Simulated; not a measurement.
# Stretching the Bi chain started as a zigzag, part 2 of 2

Wanted: energy, moment and open channels of the Bi chain started as a zigzag from 12 % compression to 30 % stretch.

DFT PBE, plane waves, PAW; relaxation of a chain's period (the session's first sound run).

So far, conductance of the lead as this run defines it (G₀): step 4 (the chain at a fixed length, period over the relaxed period …) 2.00; step 8 (period over the relaxed period 0.96, k-mesh 1×1×20) 1.00; step 10 (period over the relaxed period 1, k-mesh 1×1×20) 1.00; step 12 (period over the relaxed period 1.04, k-mesh 1×1×19) 1.00; step 14 (period over the relaxed period 1.08, k-mesh 1×1×18) 1.00.

## Step 15: Strain along the wire, period over the relaxed period 1.13, k-mesh 1×1×17

This step: DFT PBE, plane waves, PAW; relaxation at a fixed period.

The period is set to 1.13 times the relaxed one and the atoms relax within it: the two rows can move towards or away from each other, so bond angles take up part of the strain.

The cell differs from the one that the last finished run ended in (c 4.513 → 4.721 Å).

The input, input.yaml:

```yaml
crystal:
  lattice:
    - [9.0, 0.0, 0.0]
    - [0.0, 7.5, 0.0]
    - [0.0, 0.0, 4.7214456469]
  atoms:
    - { symbol: Bi, position: [0.388258276, 0.5, 0.0], spin: 0.5 }
    - { symbol: Bi, position: [0.611741724, 0.5, 0.5], spin: 0.5 }
magnetization:
  spin_polarized: true
kpoints:
  mp_grid: { grid: [1, 1, 17] }
scf:
  occupations: { method: fermi_dirac, width: 0.05 }
hamiltonian:
  xc: pbe
relax:
  max_steps: 40
```

Launch:

```console
$ dft run input.yaml --threads 4 --pin off --max-ram 8192MiB --backend cpu --events-out ev --progress --plain --runs-dir out
```

Wall time 16 s (4 threads of AMD EPYC 7R43, shared host); peak memory 0.59 GiB; 43 s of CPU time.

The relaxation ends 39 meV an atom lower, with a largest force component of 2.2e-4 eV/Å.

## Step 16: At a set period, period over the relaxed period 1.13, k-mesh 1×1×17

This step: DFT PBE, plane waves, PAW; channels and complex bands of a perfect chain.

The period is set to 1.13 times the relaxed one: the two rows can move towards or away from each other, so bond angles take up part of the strain.

input.yaml, the sections that differ from step 15:

```yaml
crystal:
  lattice:
    - [9.0, 0.0, 0.0]
    - [0.0, 7.5, 0.0]
    - [0.0, 0.0, 4.7214456469]
  atoms:
    - { symbol: Bi, position: [0.3969496409, 0.5, 0.0], spin: 0.5 }
    - { symbol: Bi, position: [0.6030503591, 0.5, 0.5], spin: 0.5 }
output:
  transmission:
    e_range: [-2, 2]
    de: 0.035
    kmesh: [1, 1]
    reduced_basis: true
    leads: [[0, 0]]
  stress: true
# magnetization, kpoints, scf, hamiltonian: as in step 15
# relax: removed
```

Wall time 1.8 min (4 threads); peak memory 0.82 GiB.

Table of open channels of the lead by energy, zero at the Fermi level:

| energy (eV) | spin up | spin down |
| --- | --- | --- |
| -2.000 | 2 | 2 |
| -1.790 | 2 | 2 |
| -1.615 | 2 | 2 |
| -1.405 | 2 | 2 |
| -1.195 | 2 | 2 |
| -0.985 | 2 | 2 |
| -0.810 | 2 | 2 |
| -0.600 | 2 | 2 |
| -0.390 | 2 | 2 |
| -0.215 | 1 | 1 |
| -0.005 | 1 | 1 |
| 0.205 | 1 | 1 |
| 0.415 | 1 | 1 |
| 0.590 | 1 | 1 |
| 0.800 | 1 | 1 |
| 1.010 | 2 | 2 |
| 1.185 | 2 | 2 |
| 1.395 | 1 | 1 |
| 1.605 | 1 | 1 |
| 1.815 | 1 | 1 |

At the computed energy nearest the Fermi level there are 1 spin-up and 1 spin-down channels, and the thermal average gives 1.00 G₀. The change of length costs 0.240 eV a cell and leaves no moment.

Between step 4 and this run (period over the relaxed period 1.13 and k-mesh 1×1×17) the value for the conductance of the lead as this run defines it moves from 2.00 G₀ to 1.00 G₀ (-50 %).

## Step 17: At a strained period, period over the relaxed period 1.2, k-mesh 1×1×16

This step: DFT PBE, plane waves, PAW; relaxation at a fixed period.

The period is set to 1.2 times the relaxed one and the atoms relax within it: the two rows can move towards or away from each other, so bond angles take up part of the strain.

The cell differs from the one that the last finished run ended in (c 4.721 → 5.014 Å).

input.yaml, the sections that differ from step 16:

```yaml
crystal:
  lattice:
    - [9.0, 0.0, 0.0]
    - [0.0, 7.5, 0.0]
    - [0.0, 0.0, 5.0139245808]
  atoms:
    - { symbol: Bi, position: [0.388258276, 0.5, 0.0], spin: 0.5 }
    - { symbol: Bi, position: [0.611741724, 0.5, 0.5], spin: 0.5 }
kpoints:
  mp_grid: { grid: [1, 1, 16] }
relax:
  max_steps: 40
# magnetization, scf, hamiltonian: as in step 16
# output: removed
```

The job ended after 25 s (4 threads; peak memory 0.67 GiB).

The relaxation ends 72 meV an atom lower, with a largest force component of 0.0098 eV/Å.

## Step 18: The chain at a fixed length, period over the relaxed period 1.2, k-mesh 1×1×16

This step: DFT PBE, plane waves, PAW; channels and complex bands of a perfect chain.

The period is set to 1.2 times the relaxed one: the two rows can move towards or away from each other, so bond angles take up part of the strain.

input.yaml, the sections that differ from step 17:

```yaml
crystal:
  lattice:
    - [9.0, 0.0, 0.0]
    - [0.0, 7.5, 0.0]
    - [0.0, 0.0, 5.0139245808]
  atoms:
    - { symbol: Bi, position: [0.401251518, 0.5, 0.0], spin: 0.5 }
    - { symbol: Bi, position: [0.598748482, 0.5, 0.5], spin: 0.5 }
output:
  transmission:
    e_range: [-2, 2]
    de: 0.035
    kmesh: [1, 1]
    reduced_basis: true
    leads: [[0, 0]]
  stress: true
# magnetization, kpoints, scf, hamiltonian: as in step 17
# relax: removed
```

Elapsed: 2.2 min, on 4 threads; peak memory 0.83 GiB; 5.2 min of CPU time.

At the computed energy nearest the Fermi level there are 1 spin-up and 1 spin-down channels, and the thermal average gives 1.00 G₀. The change of length costs 0.520 eV a cell and leaves no moment.

For the conductance of the lead as this run defines it, step 4 gave 2.00 G₀; this run, with period over the relaxed period 1.2 and k-mesh 1×1×16, gives 1.00 G₀ (-50 %).

## Step 19: At a strained period, period over the relaxed period 1.3, k-mesh 1×1×15

This step: DFT PBE, plane waves, PAW; relaxation at a fixed period.

The period is set to 1.3 times the relaxed one and the atoms relax within it: the two rows can move towards or away from each other, so bond angles take up part of the strain.

The cell differs from the one that the last finished run ended in (c 5.014 → 5.432 Å).

input.yaml, the sections that differ from step 18:

```yaml
crystal:
  lattice:
    - [9.0, 0.0, 0.0]
    - [0.0, 7.5, 0.0]
    - [0.0, 0.0, 5.4317516292]
  atoms:
    - { symbol: Bi, position: [0.388258276, 0.5, 0.0], spin: 0.5 }
    - { symbol: Bi, position: [0.611741724, 0.5, 0.5], spin: 0.5 }
kpoints:
  mp_grid: { grid: [1, 1, 15] }
relax:
  max_steps: 40
# magnetization, scf, hamiltonian: as in step 18
# output: removed
```

The job ended after 38 s (4 threads; peak memory 0.69 GiB; 98 s of CPU time).

The relaxation ends 146 meV an atom lower, with a largest force component of 2.2e-5 eV/Å.

## Step 20: Comparing the runs

Times are for 4 threads of AMD EPYC 7R43, shared host. Results by setting:

| no. | period over the relaxed period | k-mesh | free energy less the lowest (eV) | time | memory (GiB) |
| --- | --- | --- | --- | --- | --- |
| 1 | 0.88 | 1×1×22 | 0.2455 | 54 s | 0.59 |
| 2 | 0.92 | 1×1×21 | 0.1208 | 38 s | 0.58 |
| 3 | 0.96 | 1×1×20 | 0.03135 | 32 s | 0.58 |
| 4 | 1 | 1×1×20 | 0 | 7.1 s | 0.6 |
| 5 | 1.04 | 1×1×19 | 0.02531 | 20 s | 0.62 |
| 6 | 1.08 | 1×1×18 | 0.09895 | 27 s | 0.65 |
| 7 | 1.13 | 1×1×17 | 0.2405 | 16 s | 0.59 |
| 8 | 1.2 | 1×1×16 | 0.5173 | 25 s | 0.67 |
| 9 | 1.3 | 1×1×15 | 0.9547 | 38 s | 0.69 |

## Step 21: The chain at a fixed length, period over the relaxed period 1.3, k-mesh 1×1×15

This step: DFT PBE, plane waves, PAW; channels and complex bands of a perfect chain.

The period is set to 1.3 times the relaxed one: the two rows can move towards or away from each other, so bond angles take up part of the strain.

input.yaml, the sections that differ from step 19:

```yaml
crystal:
  lattice:
    - [9.0, 0.0, 0.0]
    - [0.0, 7.5, 0.0]
    - [0.0, 0.0, 5.4317516292]
  atoms:
    - { symbol: Bi, position: [0.4345971888, 0.5, 0.0], spin: 0.5 }
    - { symbol: Bi, position: [0.5654028112, 0.5, 0.5], spin: 0.5 }
output:
  transmission:
    e_range: [-2, 2]
    de: 0.035
    kmesh: [1, 1]
    reduced_basis: true
    leads: [[0, 0]]
  stress: true
# magnetization, kpoints, scf, hamiltonian: as in step 19
# relax: removed
```

The job ended after 1.9 min (4 threads; peak memory 0.72 GiB).

At the computed energy nearest the Fermi level there are 3 spin-up and 3 spin-down channels, and the thermal average gives 3.00 G₀. The change of length costs 0.960 eV a cell and leaves no moment.

Between step 4 and this run (period over the relaxed period 1.3 and k-mesh 1×1×15) the value for the conductance of the lead as this run defines it moves from 2.00 G₀ to 3.00 G₀ (+50 %).

## Step 22: Side by side

Times are for 4 threads of AMD EPYC 7R43, shared host. The series side by side:

| no. | period over the relaxed period | conductance of the lead as this run defines it (G₀) | energy at zero smearing less the lowest (eV) | time | memory (GiB) |
| --- | --- | --- | --- | --- | --- |
| 1 | 0.88 | 2.002 | 0.2487 | 4.9 min | 0.71 |
| 2 | 0.92 | 1.970 | 0.1221 | 4.2 min | 0.74 |
| 3 | 0.96 | 1.000 | 0.03149 | 2.3 min | 0.73 |
| 4 | 1 | 1.000 | 0 | 2 min | 0.8 |
| 5 | 1.04 | 1.000 | 0.02403 | 2.3 min | 0.85 |
| 6 | 1.08 | 1.000 | 0.09941 | 2.8 min | 0.85 |
| 7 | 1.13 | 1.000 | 0.2397 | 1.8 min | 0.82 |
| 8 | 1.2 | 1.001 | 0.5195 | 2.2 min | 0.83 |
| 9 | 1.3 | 3.000 | 0.9596 | 1.9 min | 0.72 |

## Step 23: Summary of results

- relaxed cell length: 4.178 Å
- conductance at period × 0.88: 2.00 G₀
- conductance at period × 1.0: 1.00 G₀
- conductance at period × 1.13: 1.00 G₀
- conductance at period × 1.3: 3.00 G₀
- absolute moment at period × 0.88: 0 μB
- absolute moment at period × 1.0: 0 μB
- absolute moment at period × 1.3: 0 μB

In words: No moment survives at any length. The conductance goes from 2.00 G₀ at the shortest period to 3.00 G₀ at the longest, as band edges move through the Fermi level. At the relaxed period it forms two rows 2.01 Å apart, with 2.90 Å between atoms of unlike rows and 4.18 Å along a row: a zigzag. Transport is coherent and elastic here: the atoms are frozen, so scattering by vibrations plays no part. Spin-orbit coupling is left out, which matters for the bands of heavy atoms.

[Logs are printed without paths, hosts, clocks, repeated set-up lines and the standing remarks that a program may print on its own settings, such as how far it seeks lower states.]

[Hosts, paths, dates, database ids (printed as entryN), source tags and the programs' standing remarks are cut or masked in the printed files.]
